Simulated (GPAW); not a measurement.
# TlH (honeycomb monolayer): G0W0 on several meshes in GPAW

Wanted: mesh dependence and cost of G0W0 for TlH (honeycomb monolayer).

Method: LDA and many-body steps on it, plane waves, in GPAW 26.7.0.

Report form: the programs' logs are mostly left out.

## (1) The starting structure

The cell holds 2 atoms: 1 Tl and 1 H. Its edges and angles: a = 3.370 Å, b = 3.370 Å, c = 11.400 Å, α = 90.0°, β = 90.0°, γ = 120.0°. Vacuum lies along c.

As a file:

```xyz
2
Lattice="3.3703 0.0000 0.0000 -1.6851 2.9188 0.0000 0.0000 0.0000 11.4000" Properties=species:S:1:pos:R:3
Tl    0.0000    1.9458    5.1780
H     1.6851    0.9729    6.2222
```

The structure was relaxed with LDA. The runs that relaxed it are not among those shown. Spin-orbit coupling is left out unless a step names it.

## (2) Empty states on the mesh, 12×12×1 mesh, 192 bands

This step: GPAW 26.7.0; DFT, LDA, plane waves, PAW.

The sums over transitions need many empty states on a uniform mesh; this step solves for them.

The input, run.py:

```python
import json
import numpy as np
from gpaw.mpi import world
from gpaw import GPAW

calc = GPAW('gs.gpw').fixed_density(kpts={'size': (12, 12, 1), 'gamma': True},
    nbands=224,
    convergence={'bands': 192},
    txt='nscf.txt')
calc.write('full.gpw', mode='all')
res = {}
kpts = calc.get_ibz_k_points()
res['kpts'] = kpts
res['eigenvalues'] = [calc.get_eigenvalues(kpt=k) for k in range(len(kpts))]
res['n_electrons'] = calc.get_number_of_electrons()

if world.rank == 0:
    with open('result.json', 'w') as f:
        json.dump(res, f, default=lambda x: x.tolist())
```

Launch:

```sh
> mpirun -n 4 gpaw python run.py
```

The job ended after 2.2 min (4 MPI ranks of Arm Neoverse V2, shared host; peak memory 1.2 GiB).

This step gave:

- gap: 1.231 eV
- k of the valence top: 0.3333, -0.0833, 0
- k of the conduction bottom: 0.3333, 0.3333, 0
- least direct gap: 2.341 eV
- k points computed: 19
- lowest point of the top converged band, above the valence top: 78.0399 eV

On this mesh the gap is 1.231 eV.

## (3) 12×12×1

Now the one-shot GW correction: screening in the RPA, then the self-energy of the levels asked for.

This step: G0W0 on LDA, plane waves, PAW.

The input, run.py:

```python
import json
import numpy as np
from gpaw.mpi import world
from gpaw.response.g0w0 import G0W0

gw = G0W0('full.gpw',
    filename='gw',
    kpts=[0, 7, 8, 9],
    bands=(5, 9),
    ecut=48,
    nbands=84,
    truncation='2D',
    integrate_gamma='sphere',
    q0_correction=True,
    frequencies={'type': 'nonlinear', 'domega0': 0.15, 'omega2': 15.0},
    eta=0.1,
    nblocksmax=True)
gw.calculate()
res = {mode: {k: v for k, v in r.items() if k != 'sigma_eskwn'}
       for mode, r in gw.all_results.items()}

if world.rank == 0:
    with open('result.json', 'w') as f:
        json.dump(res, f, default=lambda x: x.tolist())
```

Launch:

```sh
> mpirun -n 4 gpaw python run.py
```

Elapsed: 3.1 min, on 4 MPI ranks; peak memory 1.9 GiB.

Numbers from this step:

```
G0W0 gap on the mesh                         : 2.470 eV
least direct G0W0 gap on the computed points : 3.481 eV
Z at the valence top                         : 0.7193
Z at the conduction bottom                   : 0.7605
starting gap on the mesh                     : 1.231 eV
k of the valence top                         : 0.3333, -0.0833, 0
k of the conduction bottom                   : 0.3333, 0.3333, 0
```

The gap on the mesh goes from 1.23 eV to 2.47 eV, a correction of +1.24 eV.

## (4) Empty states on the mesh, 9×9×1 mesh, 94 bands

This step: DFT, LDA, plane waves, PAW.

The input, run.py:

```python
import json
import numpy as np
from gpaw.mpi import world
from gpaw import GPAW

calc = GPAW('gs.gpw').fixed_density(kpts={'size': (9, 9, 1), 'gamma': True},
    nbands=109,
    convergence={'bands': 94},
    txt='nscf.txt')
calc.write('full.gpw', mode='all')
res = {}
kpts = calc.get_ibz_k_points()
res['kpts'] = kpts
res['eigenvalues'] = [calc.get_eigenvalues(kpt=k) for k in range(len(kpts))]
res['n_electrons'] = calc.get_number_of_electrons()

if world.rank == 0:
    with open('result.json', 'w') as f:
        json.dump(res, f, default=lambda x: x.tolist())
```

Launch:

```sh
> mpirun -n 4 gpaw python run.py
```

Wall time 29 s (4 MPI ranks); peak memory 0.9 GiB; 2 min of CPU time.

Numbers from this step:

```
gap                                                           : 1.229 eV
k of the valence top                                          : 0.3333, -0.1111, 0
k of the conduction bottom                                    : 0.3333, 0.3333, 0
least direct gap                                              : 2.341 eV
k points computed                                             : 12
lowest point of the top converged band, above the valence top : 47.91 eV
```

On this mesh the gap is 1.229 eV.

## (5) 9×9×1

This step: G0W0 on LDA, plane waves, PAW.

The input, run.py:

```python
import json
import numpy as np
from gpaw.mpi import world
from gpaw.response.g0w0 import G0W0

gw = G0W0('full.gpw',
    filename='gw',
    kpts=[0, 4, 5, 6],
    bands=(5, 9),
    ecut=48,
    nbands=84,
    truncation='2D',
    integrate_gamma='sphere',
    q0_correction=True,
    frequencies={'type': 'nonlinear', 'domega0': 0.15, 'omega2': 15.0},
    eta=0.1,
    nblocksmax=True)
gw.calculate()
res = {mode: {k: v for k, v in r.items() if k != 'sigma_eskwn'}
       for mode, r in gw.all_results.items()}

if world.rank == 0:
    with open('result.json', 'w') as f:
        json.dump(res, f, default=lambda x: x.tolist())
```

Launch:

```sh
> mpirun -n 4 gpaw python run.py
```

It took 66 s on 4 MPI ranks; peak memory 1.7 GiB; 4.4 min of CPU time.

This step gave:

```yaml
g0w0_gap_on_the_mesh: 2.519 eV
least_direct_g0w0_gap_on_the_computed_points: 3.522 eV
z_at_the_valence_top: 0.7223
z_at_the_conduction_bottom: 0.7628
starting_gap_on_the_mesh: 1.229 eV
k_of_the_valence_top: 0.3333, -0.1111, 0
k_of_the_conduction_bottom: 0.3333, 0.3333, 0
```

Against G0W0 in GPAW (12×12×1 mesh, 84 bands, screening to 48 eV, full frequency, Hilbert transform), the gap moves by +0.050 eV.

## (6) Side by side

Times are wall times on 4 MPI ranks of Arm Neoverse V2, shared host, good to a factor of about two.

```
    run     mesh  bands  screening cutoff (eV)  DFT gap (eV)  gap on the mesh (eV)  direct (eV)     time
12×12×1  12×12×1     84                     48         1.231                 2.470        3.481  3.1 min
  9×9×1    9×9×1     84                     48         1.229                 2.519        3.522     66 s
```

## (7) Summary of results

```json
{"12×12×1": "2.470 eV", "9×9×1": "2.519 eV", "known limits": "not at the basis limit; no spin-orbit coupling"}
```

In words: 9×9×1: +0.050 eV against 12×12×1. Bands and cutoff are finite, so the gap is not at the basis limit. The miss can reach some tenths of an eV and take either sign; the mesh is an error of its own. These stock PAW sets were not made for GW. Where an edge is built on 6p states of lead, bismuth or thallium, scalar-relativistic gaps usually stand too wide, by a few tenths to over one eV. The many-body steps are scalar-relativistic: spin-orbit coupling is not in them.

[Paths, hosts, dates, memory and timing lines, banners, echoed tables and standing remarks are left out of the program output.]

[Logs are printed without paths, hosts, clocks, repeated set-up lines and the standing remarks that a program may print on its own settings, such as how far it seeks lower states.]

[Runs of the session that timed out or met a known fault of the program may be left out.]

[Hosts, paths, dates, database ids (printed as entryN), source tags and the programs' standing remarks are cut or masked in the printed files.]
